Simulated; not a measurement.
# Scatterers in a linear Na chain, part 2 of 5

Aim: how strongly do single defects scatter electrons in this chain?

DFT PBEsol, plane waves, PAW; relaxation of a chain's period (the session's first sound run).

So far. Step 2 (The relaxed wire): The cell's length comes to 3.370 Å with no moment.

## Step 3: The perfect wire

This step: DFT PBEsol, plane waves, PAW; channels and complex bands of a perfect chain.

At the relaxed period the Bloch states of the perfect chain are found at each energy: those that move forward count the open channels, and those that decay describe how a disturbance dies away inside the wire itself. An energy step of 0.035 eV is under the 0.039 eV that the program asks for its thermal average at 300 K.

input.yaml reads:

```yaml
crystal:
  lattice:
    - [7.5, 0.0, 0.0]
    - [0.0, 7.5, 0.0]
    - [0.0, 0.0, 3.3699338456]
  atoms:
    - { symbol: Na, position: [0.5, 0.5, 0.0] }
kpoints:
  mp_grid: { grid: [1, 1, 24] }
scf:
  occupations: { method: fermi_dirac, width: 0.05 }
hamiltonian:
  xc: pbesol
output:
  transmission:
    e_range: [-2, 2]
    de: 0.035
    kmesh: [1, 1]
    reduced_basis: true
    leads: [[0, 0]]
```

Launch:

```console
dft run input.yaml --threads 4 --pin off --max-ram 8192MiB --backend cpu --events-out ev --progress --plain --runs-dir out
```

Numbers of over 12 decimals in the logs are rounded to 6 here.

The log of the run:

```text
[...]
Crystal: 1 atoms, lattice volume = 189.559 Å³
Basis set: ecut = 420 eV, 3715 PW (Γ)
Bands: 9, of which v1, the nominal top of the filled ones, is band 5 counted from 1 (4 counted from 0)
Symmetry: 16 space group operations
[...]
k-points: 13 of 24
[...]
SCF iter   1: F=—  HF=-1475.335848 eV  |F-HF|=—  |Δ(HF+E_count)|=         —  Δρ=1.39e-3  dr2=1.76e-2  ethr=1.77e-3  ⟨swp⟩=5.3  Hψ=723  notcnv=0
[...]
SCF iter   6: F=-1475.339928 eV  HF=-1475.339928 eV  |F-HF|=8.36e-8  |Δ(HF+E_count)|=   7.03e-7  Δρ=2.72e-6  dr2=2.88e-8  ethr=1.11e-9  ⟨swp⟩=4.2  Hψ=590  notcnv=0
SCF 1 converged in 6 iterations: F = -1475.339928 eV  dr2 = 2.88e-8
[...]
transmission: 5 of 30 steps passed
transmission: 10 of 30 steps passed
[...]
transmission: 30 of 30 steps passed
SCF converged after 6 iterations
Free energy (F): -1475.339928 eV
[...]
Internal energy: -1475.333685 eV  (E = F + TS)
E sigma→0 (E₀):  -1475.336807 eV
Entropy (-TS):   -0.006243 eV (-6.243 meV/atom)
Fermi energy:    -2.227132 eV
[...]
--- Band table (eV; the first three rows and the last of 13) ---
[...]
--- Transmission ---
  basis      : 497 plane waves across, 5 finite elements along
  points     : 1, standing for a mesh of 1 x 1
  filling    : by the input's occupations and mesh, since the crystals that have channels conduct as metals do. If one of these is a semiconductor, that mesh has misplaced its level
  energies   : 115 from -2.000000 to 1.990000 eV about the Fermi level, 0.035000 eV apart; the leads are filled to 0.000000 eV, and channels, transmission and decay are at -0.005000 eV
  crystal 0  : Na1, at the sites [0, 0], period 3.3699 Å: whole cells are its period
    offset         : up to 0.0000 Å between an atom of the period and one for which it stands
    filled         : 0.1 meV over the level at which it is neutral
    channels       : 1.000000e0 a spin
    conductance    : 1.3774e14 S/m² at 300 K; may be off by some 0.0 % by where its bands' edges are placed, 0.0 % from the distance to neutral
```

It took 3.1 s on 4 threads of Intel Xeon Gold 6455B (Sapphire Rapids), shared host; peak memory 0.46 GiB; 9.6 s of CPU time.

The column dr2 measures how far the density is from self-consistency, as an energy; F and HF (Harris–Foulkes) agree once it is small.

Numbers from this step:

```yaml
energy_at_zero_smearing: -1475.3368 eV
channels_at_the_energy_nearest_the_fermi_level_one_spin: 1
conductance_of_the_lead_as_this_run_defines_it: 1.0000 G₀
band_gap: 0 eV
```

Table of open channels of the lead, one spin by energy, zero at the Fermi level:

| energy (eV) | open channels of the lead, one spin |
| --- | --- |
| -0.985 | 0 |
| -0.810 | 1 |
| -0.600 | 1 |
| -0.390 | 1 |
| -0.215 | 1 |
| -0.005 | 1 |
| 0.205 | 1 |
| 0.415 | 1 |
| 0.590 | 1 |
| 0.800 | 1 |
| 1.010 | 1 |
| 1.185 | 1 |
| 1.395 | 1 |
| 1.605 | 1 |
| 1.815 | 1 |

The slowest values at each energy, most degenerate partners merged, listed up to 1.5 1/Å. The Im kz of the slowest decaying states by energy, zero at the Fermi level:

| energy (eV) | decay 1 (Å⁻¹) | decay 2 (Å⁻¹) | decay 3 (Å⁻¹) | decay 4 (Å⁻¹) |
| --- | --- | --- | --- | --- |
| -2.0000 | 0.542 | 1.08 | 1.10 | 1.18 |
| -1.7550 | 0.482 | 1.04 | 1.07 | 1.15 |
| -1.5100 | 0.413 | 1.01 | 1.05 | 1.12 |
| -1.2650 | 0.330 | 0.977 | 1.02 | 1.09 |
| -0.9850 | 0.193 | 0.937 | 0.982 | 1.06 |
| -0.7400 | 0.900 | 0.951 | 1.03 | 1.26 |
| -0.4950 | 0.862 | 0.918 | 0.995 | 1.23 |
| -0.2500 | 0.822 | 0.885 | 0.962 | 1.21 |
| -0.0050 | 0.780 | 0.849 | 0.928 | 1.18 |
| 0.2400 | 0.735 | 0.813 | 0.893 | 1.15 |
| 0.4850 | 0.688 | 0.774 | 0.856 | 1.13 |
| 0.7650 | 0.630 | 0.727 | 0.812 | 1.09 |
| 1.0100 | 0.574 | 0.683 | 0.771 | 1.06 |
| 1.2550 | 0.512 | 0.635 | 0.728 | 1.03 |
| 1.5000 | 0.442 | 0.584 | 0.683 | 1.00 |
| 1.7450 | 0.358 | 0.528 | 0.634 | 0.967 |

By hand: the program gives 1.3774 × 10^14 S/m² over the cell's cross-section of 56.25 Å² = 5.625 × 10^-19 m², so one cell conducts 7.748 × 10^-5 S. Divided by G0 = 2e²/h = 7.748 × 10^-5 S this is 1.000 G0, a resistance of 12.9 kΩ.

At the computed energy nearest the Fermi level there are 1 channel a spin, and the thermal average gives 1.000 G₀.

## Step 4: Relaxing the junction, defect one Na replaced by Ga

This step: DFT PBEsol, plane waves, PAW; relaxation of a junction in a chain, ends held.

System of this step: linear Na chain, one Na replaced by Ga. The cell holds 12 atoms: 11 Na and 1 Ga. Cell: a = 7.500 Å, b = 7.500 Å, c = 39.647 Å, α = 90.0°, β = 90.0°, γ = 90.0°. Regions: held atoms, 7 atoms (7 Na); free atoms, 5 atoms (4 Na and 1 Ga). Vacuum lies along a and b. The structure's axis is c.

5 atoms at the defect are free to relax, while 7 stay where the perfect chain has them, so that the ends still repeat as a lead.

input.yaml reads:

```yaml
crystal:
  lattice:
    - [7.5, 0.0, 0.0]
    - [0.0, 7.5, 0.0]
    - [0.0, 0.0, 39.6472061477]
  atoms:
    - { symbol: Na, position: [0.5, 0.5, 0.0] }
    - { symbol: Na, position: [0.5, 0.5, 0.084998016] }
    - { symbol: Na, position: [0.5, 0.5, 0.169996031] }
    - { symbol: Na, position: [0.5, 0.5, 0.254994047] }
    - { symbol: Na, position: [0.5, 0.5, 0.339992062] }
    - { symbol: Na, position: [0.5, 0.5, 0.424990078] }
    - { symbol: Ga, position: [0.5, 0.5, 0.5] }
    - { symbol: Na, position: [0.5, 0.5, 0.575009922] }
    - { symbol: Na, position: [0.5, 0.5, 0.660007938] }
    - { symbol: Na, position: [0.5, 0.5, 0.745005953] }
    - { symbol: Na, position: [0.5, 0.5, 0.830003969] }
    - { symbol: Na, position: [0.5, 0.5, 0.915001984] }
kpoints:
  mp_grid: { grid: [1, 1, 2] }
scf:
  occupations: { method: fermi_dirac, width: 0.05 }
hamiltonian:
  xc: pbesol
relax:
  constraints: [{ sites: [0, 1, 2, 3, 9, 10, 11] }]
  f_tol: 0.03
  max_steps: 40
```

The log of the run:

```text
[...]
Crystal: 12 atoms, lattice volume = 2230.155 Å³
Basis set: ecut = 420 eV, 43541 PW (Γ), exchange–correlation on 108×108×540 points (8 copies of the dense FFT grid, shifted against one another)
Bands: 68, of which v1, the nominal top of the filled ones, is band 56 counted from 1 (55 counted from 0)
Symmetry: 16 space group operations
[...]
k-points: 2
[...]
SCF iter   1: F=—  HF=-19969.887697 eV  |F-HF|=—  |Δ(HF+E_count)|=         —  Δρ=1.84e-3  dr2=1.86e0  ethr=1.77e-3  ⟨swp⟩=10.5  Hψ=582  notcnv=0  defer=1
[...]
SCF iter   8: F=-19969.794381 eV  HF=-19969.794382 eV  |F-HF|=1.62e-6  |Δ(HF+E_count)|=   1.97e-5  Δρ=9.38e-6  dr2=4.28e-6  ethr=2.01e-8  ⟨swp⟩=4.0  Hψ=416  notcnv=0
SCF 1 converged in 8 iterations: F = -19969.794381 eV  dr2 = 4.28e-6
[...]
relax step   1: F+E_penalty+E_count = -19969.79438059 eV  Δ(F+E_penalty+E_count) = +0.000e0 eV  max|allowed force component| = 1.235e-1 eV/Å  Δτ_max = 0.0000 Å  (8 SCF iters, dr2 threshold 2.25e-5 eV, accepted)
[...]
SCF iter   5: F=-19969.800069 eV  HF=-19969.800069 eV  |F-HF|=2.30e-7  |Δ(HF+E_count)|=   9.10e-7  Δρ=2.93e-6  dr2=2.32e-7  ethr=8.52e-10  ⟨swp⟩=3.5  Hψ=496  notcnv=0
SCF 2 converged in 5 iterations: F = -19969.800069 eV  dr2 = 2.32e-7
relax step   2: F+E_penalty+E_count = -19969.80006913 eV  Δ(F+E_penalty+E_count) = -5.689e-3 eV  max|allowed force component| = 8.925e-2 eV/Å  Δτ_max = 0.0216 Å  (5 SCF iters, dr2 threshold 9.54e-7 eV, accepted)
SCF iter   1: F=—  HF=-19969.809615 eV  |F-HF|=—  |Δ(HF+E_count)|=         —  Δρ=3.44e-4  dr2=6.35e-2  ethr=7.30e-4  ⟨swp⟩=3.0  Hψ=219  notcnv=0  defer=4
[...]
SCF iter   8: F=-19969.807533 eV  HF=-19969.807533 eV  |F-HF|=2.94e-9  |Δ(HF+E_count)|=   1.79e-8  Δρ=3.53e-7  dr2=6.51e-9  ethr=8.93e-11  ⟨swp⟩=5.0  Hψ=395  notcnv=0
SCF 3 converged in 8 iterations: F = -19969.807533 eV  dr2 = 6.51e-9
[...]
relax step   3: F+E_penalty+E_count = -19969.80753278 eV  Δ(F+E_penalty+E_count) = -7.464e-3 eV  max|allowed force component| = 9.458e-3 eV/Å  Δτ_max = 0.0620 Å  (8 SCF iters, accepted)
SCF converged after 8 iterations
Free energy (F): -19969.807533 eV
[...]
Internal energy: -19969.708742 eV  (E = F + TS)
E sigma→0 (E₀):  -19969.758138 eV
Entropy (-TS):   -0.098790 eV (-8.233 meV/atom)
Fermi energy:    -2.068064 eV
[...]
--- Forces (eV/Å), atoms counted from 1 ---
  atom   1  Na     0.00000000     0.00000000     0.00000000
  atom   2  Na    -0.00000000     0.00000000     0.00269853
  atom   3  Na     0.00000000     0.00000000    -0.00663178
  atom   4  Na    -0.00000000     0.00000000    -0.02242834
  atom   5  Na     0.00000000     0.00000000    -0.00945783
  atom   6  Na    -0.00000000     0.00000000    -0.00224977
  atom   7  Ga    -0.00000000     0.00000000     0.00000000
  atom   8  Na    -0.00000000     0.00000000     0.00224977
  atom   9  Na    -0.00000000     0.00000000     0.00945783
  atom  10  Na    -0.00000000    -0.00000000     0.02242834
  atom  11  Na     0.00000000     0.00000000     0.00663178
  atom  12  Na    -0.00000000     0.00000000    -0.00269853
  max |Σ_I F_I| component: 2.17e-18 eV/Å
--- Relaxed structure (3 steps of the walk, 3 accepted, 0 SCFs on fresh bases) ---
  F+E_penalty+E_count = -19969.80753278 eV   max|allowed force component| = 9.458e-3 eV/Å
  atoms:
    - { symbol: Na, position: [0.5, 0.5, 0.0] }
    - { symbol: Na, position: [0.5, 0.5, 0.084998016] }
    - { symbol: Na, position: [0.5, 0.5, 0.169996031] }
    - { symbol: Na, position: [0.5, 0.5, 0.254994047] }
    - { symbol: Na, position: [0.5, 0.5, 0.338399] }
    - { symbol: Na, position: [0.5, 0.5, 0.422882] }
    - { symbol: Ga, position: [0.5, 0.5, 0.5] }
    - { symbol: Na, position: [0.5, 0.5, 0.577118] }
    - { symbol: Na, position: [0.5, 0.5, 0.661601] }
    - { symbol: Na, position: [0.5, 0.5, 0.745005953] }
    - { symbol: Na, position: [0.5, 0.5, 0.830004] }
    - { symbol: Na, position: [0.5, 0.5, 0.915001984] }
```

Wall time 6.8 s (4 threads); peak memory 2 GiB; 24 s of CPU time.

Step by step:

| step | energy less that of the first step (eV) | largest force component (eV/Å) |
| --- | --- | --- |
| 1 | 0.0000 | 0.1235 |
| 2 | -0.0057 | 0.0892 |
| 3 | -0.0132 | 0.0095 |

The run keeps the 16 symmetry operations that it works with, so distortions that break them were not tested.

The atoms that moved most (Å):

| atom | dx | dy | dz | length |
| --- | --- | --- | --- | --- |
| Na6 | 0.000 | 0.000 | -0.084 | 0.084 |
| Na8 | 0.000 | 0.000 | 0.084 | 0.084 |
| Na5 | 0.000 | 0.000 | -0.063 | 0.063 |
| Na9 | 0.000 | 0.000 | 0.063 | 0.063 |

Numbers from this step:

| Property | Result |
| --- | --- |
| energy at zero smearing | -19969.7581 eV |

The largest force component on a free atom ends at 0.009 eV/Å, under the limit of 0.03. Ga ends nearest to Na at 3.06 Å and Na at 3.06 Å.

[end of part 2 of 5]

[Logs are printed without paths, hosts, clocks, repeated set-up lines and the standing remarks that a program may print on its own settings, such as how far it seeks lower states.]

[Hosts, paths, dates, database ids (printed as entryN), source tags and the programs' standing remarks are cut or masked in the printed files.]
